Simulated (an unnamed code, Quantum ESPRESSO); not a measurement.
# Band line-up of the CdTe/InSb(110) superlattice, 5 + 5 layers, a = 6.497 Å, part 3 of 7

Aim: valence and conduction offsets of the CdTe/InSb(110) superlattice, 5 + 5 layers, a = 6.497 Å from the line-up of mean potentials.

Quantum ESPRESSO 7.5; plane-wave DFT, LDA, GBRV ultrasoft pseudopotentials; cross-check by the unnamed code with PAW datasets.

So far. Step 3 (Ground state of bulk CdTe): The run needed 8 iterations to bring the estimated error under 1e-07 Ry.

## 7. Self-consistent run of bulk InSb

System of this step: InSb, zinc blende at a = 6.497 Å. The structure is cubic, space group F-43m (No. 216). Conventional cell: a = 6.497 Å, b = 6.497 Å, c = 6.497 Å, α = 90.00°, β = 90.00°, γ = 90.00°. In has 4 Sb at 2.81 Å nearest. Sb has 4 In at 2.81 Å nearest. Farther neighbours are not listed.

Contents of b.in:

```
&control
  prefix = 'b'
  outdir = './out'
  pseudo_dir = './pseudo'
  calculation = 'scf'
  tprnfor = .true.
/
&system
  ibrav = 0
  nat = 4
  ntyp = 2
  ecutwfc = 40
  ecutrho = 200
  occupations = 'smearing'
  smearing = 'fd'
  degauss = 0.002
/
&electrons
  conv_thr = 1e-07
  mixing_beta = 0.5
  electron_maxstep = 120
/
ATOMIC_SPECIES
  In  114.8180  in_lda_v1.4.uspp.F.UPF
  Sb  121.7600  sb_lda_v1.4.uspp.F.UPF
CELL_PARAMETERS angstrom
  6.49700000000000 0.00000000000000 0.00000000000000
  0.00000000000000 4.59407275736900 0.00000000000000
  0.00000000000000 0.00000000000000 4.59407275736900
ATOMIC_POSITIONS crystal
  In  0.000000000000 0.000000000000 0.000000000000
  Sb  0.250000000000 0.500000000000 0.000000000000
  In  0.500000000000 0.500000000000 0.500000000000
  Sb  0.750000000000 0.000000000000 0.500000000000
K_POINTS automatic
  6 8 8 0 0 0
```

Command:

```
$ OMP_NUM_THREADS=1 mpirun -n 4 pw.x -nk 4 -in b.in > b.out
```

Output:

```text
[banner, memory and clock lines left out]
Program PWSCF v.7.5 starts

          URL

     Found identity + ( -0.5000 -0.5000 -0.5000) symmetry
     This is a supercell, fractional translations are disabled
     Message from routine setup:
     using ibrav=0 with symmetry is DISCOURAGED, use correct ibrav instead

     G-vector sticks info

     bravais-lattice index     =            0
     lattice parameter (alat)  =      12.2776  a.u.
     unit-cell volume          =     925.3482 (a.u.)^3
     number of atoms/cell      =            4
     number of atomic types    =            2
     number of electrons       =        56.00
     number of Kohn-Sham states=           34
     kinetic-energy cutoff     =      40.0000  Ry
     charge density cutoff     =     200.0000  Ry
     scf convergence threshold =      1.0E-07
     mixing beta               =       0.5000
     number of iterations used =            8  plain     mixing
     Exchange-correlation=  SLA  PZ   NOGX NOGC
                           (   1   1   0   0   0   0   0)

     celldm(1)=  12.277551  celldm(2)=   0.000000  celldm(3)=   0.000000
     celldm(4)=   0.000000  celldm(5)=   0.000000  celldm(6)=   0.000000

     crystal axes: (cart. coord. in units of alat)
               a(1) = (   1.000000   0.000000   0.000000 )
               a(2) = (   0.000000   0.707107   0.000000 )
               a(3) = (   0.000000   0.000000   0.707107 )

     reciprocal axes: (cart. coord. in units 2 pi/alat)
               b(1) = (  1.000000  0.000000  0.000000 )
               b(2) = (  0.000000  1.414214  0.000000 )
               b(3) = (  0.000000  0.000000  1.414214 )

     PseudoPot. # 1 for In read from file:
     ./pseudo/in_lda_v1.4.uspp.F.UPF
     Pseudo is Ultrasoft + core correction, Zval = 13.0
     Generated by new atomic code, or converted to UPF format
     Using radial grid of  889 points,  6 beta functions with:
                l(1) =   0
                l(2) =   0
                l(3) =   1
                l(4) =   1
                l(5) =   2
                l(6) =   2
     Q(r) pseudized with  6 coefficients,  rinner =    1.400   1.400   1.400
                                                       1.400   1.400

     PseudoPot. # 2 for Sb read from file:
     ./pseudo/sb_lda_v1.4.uspp.F.UPF
     Pseudo is Ultrasoft + core correction, Zval = 15.0
     Generated by new atomic code, or converted to UPF format
     Using radial grid of  891 points,  6 beta functions with:
                l(1) =   0
                l(2) =   0
                l(3) =   1
                l(4) =   1
                l(5) =   2
                l(6) =   2
     Q(r) pseudized with  8 coefficients,  rinner =    1.350   1.350   1.350
                                                       1.350   1.350

     atomic species   valence    mass     pseudopotential
     In               13.00   114.81800     In( 1.00)
     Sb               15.00   121.76000     Sb( 1.00)

      8 Sym. Ops. (no inversion) found

   Cartesian axes

     site n.     atom                  positions (alat units)
         1        In     tau(   1) = (   0.0000000   0.0000000   0.0000000  )
         2        Sb     tau(   2) = (   0.2500000   0.3535534   0.0000000  )
         3        In     tau(   3) = (   0.5000000   0.3535534   0.3535534  )
         4        Sb     tau(   4) = (   0.7500000   0.0000000   0.3535534  )

     number of k points=    60  Fermi-Dirac smearing, width (Ry)=  0.0020
                       cart. coord. in units 2pi/alat
        k(    1) = (   0.0000000   0.0000000   0.0000000), wk =   0.0052083
        k(    2) = (   0.0000000   0.0000000   0.1767767), wk =   0.0208333
        k(    3) = (   0.0000000   0.0000000   0.3535534), wk =   0.0208333
        k(    4) = (   0.0000000   0.0000000   0.5303301), wk =   0.0208333
        k(    5) = (   0.0000000   0.0000000  -0.7071068), wk =   0.0104167
        k(    6) = (   0.0000000   0.1767767   0.1767767), wk =   0.0208333
        k(    7) = (   0.0000000   0.1767767   0.3535534), wk =   0.0416667
        k(    8) = (   0.0000000   0.1767767   0.5303301), wk =   0.0416667
        k(    9) = (   0.0000000   0.1767767  -0.7071068), wk =   0.0208333
        k(   10) = (   0.0000000   0.3535534   0.3535534), wk =   0.0208333
        k(   11) = (   0.0000000   0.3535534   0.5303301), wk =   0.0416667
        k(   12) = (   0.0000000   0.3535534  -0.7071068), wk =   0.0208333
        k(   13) = (   0.0000000   0.5303301   0.5303301), wk =   0.0208333
        k(   14) = (   0.0000000   0.5303301  -0.7071068), wk =   0.0208333
        k(   15) = (   0.0000000  -0.7071068  -0.7071068), wk =   0.0052083
        k(   16) = (   0.1666667   0.0000000   0.0000000), wk =   0.0104167
        k(   17) = (   0.1666667   0.0000000   0.1767767), wk =   0.0416667
        k(   18) = (   0.1666667   0.0000000   0.3535534), wk =   0.0416667
        k(   19) = (   0.1666667   0.0000000   0.5303301), wk =   0.0416667
        k(   20) = (   0.1666667   0.0000000  -0.7071068), wk =   0.0208333
        k(   21) = (   0.1666667   0.1767767   0.1767767), wk =   0.0416667
        k(   22) = (   0.1666667   0.1767767   0.3535534), wk =   0.0833333
        k(   23) = (   0.1666667   0.1767767   0.5303301), wk =   0.0833333
        k(   24) = (   0.1666667   0.1767767  -0.7071068), wk =   0.0416667
        k(   25) = (   0.1666667   0.3535534   0.3535534), wk =   0.0416667
        k(   26) = (   0.1666667   0.3535534   0.5303301), wk =   0.0833333
        k(   27) = (   0.1666667   0.3535534  -0.7071068), wk =   0.0416667
        k(   28) = (   0.1666667   0.5303301   0.5303301), wk =   0.0416667
        k(   29) = (   0.1666667   0.5303301  -0.7071068), wk =   0.0416667
        k(   30) = (   0.1666667  -0.7071068  -0.7071068), wk =   0.0104167
        k(   31) = (   0.3333333   0.0000000   0.0000000), wk =   0.0104167
        k(   32) = (   0.3333333   0.0000000   0.1767767), wk =   0.0416667
        k(   33) = (   0.3333333   0.0000000   0.3535534), wk =   0.0416667
        k(   34) = (   0.3333333   0.0000000   0.5303301), wk =   0.0416667
        k(   35) = (   0.3333333   0.0000000  -0.7071068), wk =   0.0208333
        k(   36) = (   0.3333333   0.1767767   0.1767767), wk =   0.0416667
        k(   37) = (   0.3333333   0.1767767   0.3535534), wk =   0.0833333
        k(   38) = (   0.3333333   0.1767767   0.5303301), wk =   0.0833333
        k(   39) = (   0.3333333   0.1767767  -0.7071068), wk =   0.0416667
        k(   40) = (   0.3333333   0.3535534   0.3535534), wk =   0.0416667
        k(   41) = (   0.3333333   0.3535534   0.5303301), wk =   0.0833333
[...]
-21.4451 -21.4450  -7.5343  -7.5311  -7.4351  -7.4328  -7.4288  -7.4277
    -7.3908  -7.3898  -7.3790  -7.3777  -2.1235  -1.8738   1.2650   1.6015
     3.8590   4.3012   4.9943   5.1822   8.7458   9.6158   9.9086  11.1645
    11.3787  12.7192

          k = 0.3333 0.5303-0.7071 (  3954 PWs)   bands (ev):

   -21.4636 -21.4636 -21.4619 -21.4619 -21.4605 -21.4605 -21.4459 -21.4459
   -21.4450 -21.4450  -7.5361  -7.5361  -7.4322  -7.4322  -7.4255  -7.4255
    -7.3916  -7.3916  -7.3779  -7.3778  -1.8873  -1.8873   1.2835   1.2835
     4.1045   4.1045   4.8656   4.8656   9.1043   9.1043  10.4163  10.4163
    12.0302  12.0302

          k = 0.3333-0.7071-0.7071 (  3928 PWs)   bands (ev):

   -21.4637 -21.4637 -21.4619 -21.4619 -21.4603 -21.4603 -21.4459 -21.4459
   -21.4450 -21.4450  -7.5395  -7.5395  -7.4299  -7.4299  -7.4225  -7.4225
    -7.3929  -7.3929  -7.3775  -7.3774  -1.7665  -1.7665   1.1517   1.1518
     4.3133   4.3133   4.4075   4.4075   9.6255   9.6255   9.6919   9.6919
    12.6292  12.6295

          k =-0.5000 0.0000 0.0000 (  3992 PWs)   bands (ev):

   -21.4631 -21.4631 -21.4620 -21.4620 -21.4620 -21.4620 -21.4468 -21.4468
   -21.4447 -21.4447  -7.5093  -7.5092  -7.4428  -7.4428  -7.4428  -7.4428
    -7.3900  -7.3900  -7.3770  -7.3770  -3.0116  -3.0116   3.2605   3.2605
     5.6042   5.6042   5.6042   5.6042   8.5271   8.5271   9.4137   9.4137
    12.2829  12.2829

          k =-0.5000 0.0000 0.1768 (  3966 PWs)   bands (ev):

   -21.4630 -21.4630 -21.4621 -21.4621 -21.4620 -21.4620 -21.4467 -21.4467
   -21.4447 -21.4447  -7.5087  -7.5087  -7.4444  -7.4444  -7.4432  -7.4431
    -7.3885  -7.3884  -7.3772  -7.3771  -2.9375  -2.9375   2.9899   2.9899
     5.4693   5.4693   5.6585   5.6585   8.8319   8.8319   9.6044   9.6044
    11.6970  11.6970

          k =-0.5000 0.0000 0.3536 (  3952 PWs)   bands (ev):

   -21.4628 -21.4628 -21.4620 -21.4620 -21.4620 -21.4620 -21.4464 -21.4464
   -21.4449 -21.4449  -7.5095  -7.5095  -7.4465  -7.4465  -7.4442  -7.4441
    -7.3849  -7.3848  -7.3780  -7.3780  -2.7390  -2.7390   2.3173   2.3173
     5.4914   5.4914   5.7985   5.7985   8.5194   8.5195  10.2951  10.2951
    11.5210  11.5211

          k =-0.5000 0.0000 0.5303 (  3938 PWs)   bands (ev):

   -21.4629 -21.4629 -21.4621 -21.4621 -21.4617 -21.4617 -21.4461 -21.4461
   -21.4450 -21.4450  -7.5128  -7.5128  -7.4463  -7.4463  -7.4453  -7.4452
    -7.3811  -7.3811  -7.3787  -7.3787  -2.5018  -2.5018   1.6546   1.6546
     5.7855   5.7855   5.9542   5.9542   7.8115   7.8115  10.6586  10.6586
    11.0230  11.0230

          k =-0.5000 0.0000-0.7071 (  3892 PWs)   bands (ev):

   -21.4630 -21.4630 -21.4621 -21.4621 -21.4615 -21.4615 -21.4460 -21.4460
   -21.4450 -21.4450  -7.5149  -7.5149  -7.4454  -7.4453  -7.4453  -7.4453
    -7.3793  -7.3792  -7.3789  -7.3788  -2.3869  -2.3869   1.3788   1.3788
     6.0241   6.0241   6.0245   6.0245   7.4079   7.4079  10.8228  10.8228
    10.8230  10.8230

          k =-0.5000 0.1768 0.1768 (  3948 PWs)   bands (ev):

   -21.4628 -21.4628 -21.4621 -21.4621 -21.4620 -21.4620 -21.4466 -21.4466
   -21.4448 -21.4448  -7.5088  -7.5087  -7.4454  -7.4454  -7.4428  -7.4428
    -7.3873  -7.3872  -7.3778  -7.3777  -2.8635  -2.8635   2.8148   2.8148
     5.0455   5.0455   5.9088   5.9088   9.1826   9.1826   9.6977   9.6977
    11.3749  11.3750

          k =-0.5000 0.1768 0.3536 (  3942 PWs)   bands (ev):

   -21.4627 -21.4627 -21.4622 -21.4622 -21.4619 -21.4619 -21.4463 -21.4463
   -21.4449 -21.4449  -7.5110  -7.5110  -7.4455  -7.4455  -7.4431  -7.4431
    -7.3844  -7.3843  -7.3791  -7.3790  -2.6653  -2.6653   2.2742   2.2742
     4.8530   4.8530   6.0422   6.0422   8.8216   8.8216  10.5009  10.5009
    11.3823  11.3823

          k =-0.5000 0.1768 0.5303 (  3960 PWs)   bands (ev):

   -21.4629 -21.4629 -21.4622 -21.4622 -21.4615 -21.4615 -21.4461 -21.4461
   -21.4450 -21.4450  -7.5155  -7.5155  -7.4439  -7.4438  -7.4436  -7.4435
    -7.3813  -7.3813  -7.3804  -7.3803  -2.4282  -2.4282   1.6635   1.6635
     5.0400   5.0401   5.9968   5.9968   8.3624   8.3624  10.7166  10.7166
    11.1126  11.1126

          k =-0.5000 0.1768-0.7071 (  3956 PWs)   bands (ev):

   -21.4630 -21.4630 -21.4622 -21.4622 -21.4614 -21.4614 -21.4459 -21.4459
   -21.4451 -21.4451  -7.5181  -7.5181  -7.4439  -7.4439  -7.4425  -7.4424
    -7.3809  -7.3808  -7.3796  -7.3796  -2.3133  -2.3133   1.3992   1.3992
     5.2448   5.2448   5.8592   5.8592   8.2101   8.2101  10.5751  10.5751
    11.1794  11.1794

          k =-0.5000 0.3536 0.3536 (  3942 PWs)   bands (ev):

   -21.4626 -21.4626 -21.4624 -21.4624 -21.4615 -21.4615 -21.4461 -21.4461
   -21.4451 -21.4451  -7.5161  -7.5161  -7.4416  -7.4416  -7.4412  -7.4412
    -7.3831  -7.3830  -7.3814  -7.3814  -2.4675  -2.4675   2.0410   2.0410
     4.2896   4.2896   5.9702   5.9702   8.9445   8.9445  11.3868  11.3868
    11.5083  11.5083

          k =-0.5000 0.3536 0.5303 (  3962 PWs)   bands (ev):

   -21.4628 -21.4628 -21.4624 -21.4624 -21.4611 -21.4611 -21.4458 -21.4458
   -21.4452 -21.4452  -7.5226  -7.5226  -7.4403  -7.4402  -7.4366  -7.4365
    -7.3841  -7.3840  -7.3809  -7.3808  -2.2304  -2.2303   1.6199   1.6199
     4.2408   4.2409   5.6358   5.6359   9.0313   9.0313  10.8029  10.8029
    11.8040  11.8041

          k =-0.5000 0.3536-0.7071 (  3960 PWs)   bands (ev):

   -21.4629 -21.4629 -21.4624 -21.4624 -21.4609 -21.4609 -21.4457 -21.4457
   -21.4453 -21.4453  -7.5254  -7.5254  -7.4398  -7.4398  -7.4343  -7.4343
    -7.3849  -7.3848  -7.3800  -7.3799  -2.1150  -2.1150   1.4020   1.4021
     4.3554   4.3555   5.3990   5.3990   9.1731   9.1731  10.4186  10.4187
    12.0269  12.0269

          k =-0.5000 0.5303 0.5303 (  3940 PWs)   bands (ev):

   -21.4628 -21.4628 -21.4626 -21.4626 -21.4606 -21.4606 -21.4456 -21.4456
   -21.4454 -21.4454  -7.5299  -7.5298  -7.4369  -7.4369  -7.4291  -7.4291
    -7.3873  -7.3872  -7.3804  -7.3803  -1.9919  -1.9919   1.4238   1.4238
     3.9570   3.9570   5.1061   5.1061   9.5318   9.5318  11.1892  11.1892
    11.2655  11.2655

          k =-0.5000 0.5303-0.7071 (  3928 PWs)   bands (ev):

   -21.4629 -21.4629 -21.4626 -21.4626 -21.4605 -21.4605 -21.4455 -21.4455
   -21.4454 -21.4454  -7.5329  -7.5329  -7.4356  -7.4356  -7.4263  -7.4263
    -7.3882  -7.3882  -7.3800  -7.3800  -1.8752  -1.8752   1.2836   1.2836
     4.0116   4.0116   4.7902   4.7902   9.9140   9.9140  10.6819  10.6819
    11.6268  11.6268

          k =-0.5000-0.7071-0.7071 (  3928 PWs)   bands (ev):

   -21.4629 -21.4629 -21.4627 -21.4627 -21.4603 -21.4603 -21.4455 -21.4455
   -21.4454 -21.4454  -7.5361  -7.5361  -7.4338  -7.4338  -7.4233  -7.4233
    -7.3896  -7.3895  -7.3800  -7.3799  -1.7576  -1.7576   1.1796   1.1796
     4.1820   4.1820   4.3054   4.3054  10.4171  10.4171  10.9596  10.9597
    11.1540  11.1540

     the Fermi energy is     7.0512 ev

!    total energy              =    -635.38472432 Ry
     estimated scf accuracy    <       0.00000002 Ry
     smearing contrib. (-TS)   =      -0.00002567 Ry
     internal energy E=F+TS    =    -635.38469864 Ry

     The total energy is F=E-TS. E is the sum of the following terms:
     one-electron contribution =    -323.72989122 Ry
     hartree contribution      =     194.74674969 Ry
     xc contribution           =    -161.18763795 Ry
     ewald contribution        =    -345.21391916 Ry

     convergence has been achieved in   9 iterations

     Forces acting on atoms (cartesian axes, Ry/au):

     atom    1 type  1   force =     0.00000000    0.00000000    0.00000000
     atom    2 type  2   force =     0.00001606    0.00000000    0.00000000
     atom    3 type  1   force =     0.00000000    0.00000000    0.00000000
     atom    4 type  2   force =    -0.00001606    0.00000000    0.00000000

     Total force =     0.000023     Total SCF correction =     0.000022
     SCF correction compared to forces is large: reduce conv_thr to get better values

     XML data file, charge density, pseudopotentials, collected wavefunctions

```

Hardware: 4 MPI ranks of Arm Neoverse V1, shared host.

Read from the output:

```
free energy             : -8644.8496 eV
energy at zero smearing : -8644.8494 eV
Fermi energy            : 7.051 eV
```

[end of part 3 of 7]

[Logs are printed without paths, hosts, clocks, repeated set-up lines and the standing remarks that a program may print on its own settings, such as how far it seeks lower states.]

[Hosts, paths, dates, database ids (printed as entryN), source tags and the programs' standing remarks are cut or masked in the printed files.]

[Maps of the electrostatic potential energy from the unnamed code leave out the sawtooth potential of an applied field or a dipole correction, so their vacuum need not be flat; planar profiles and work functions include it.]
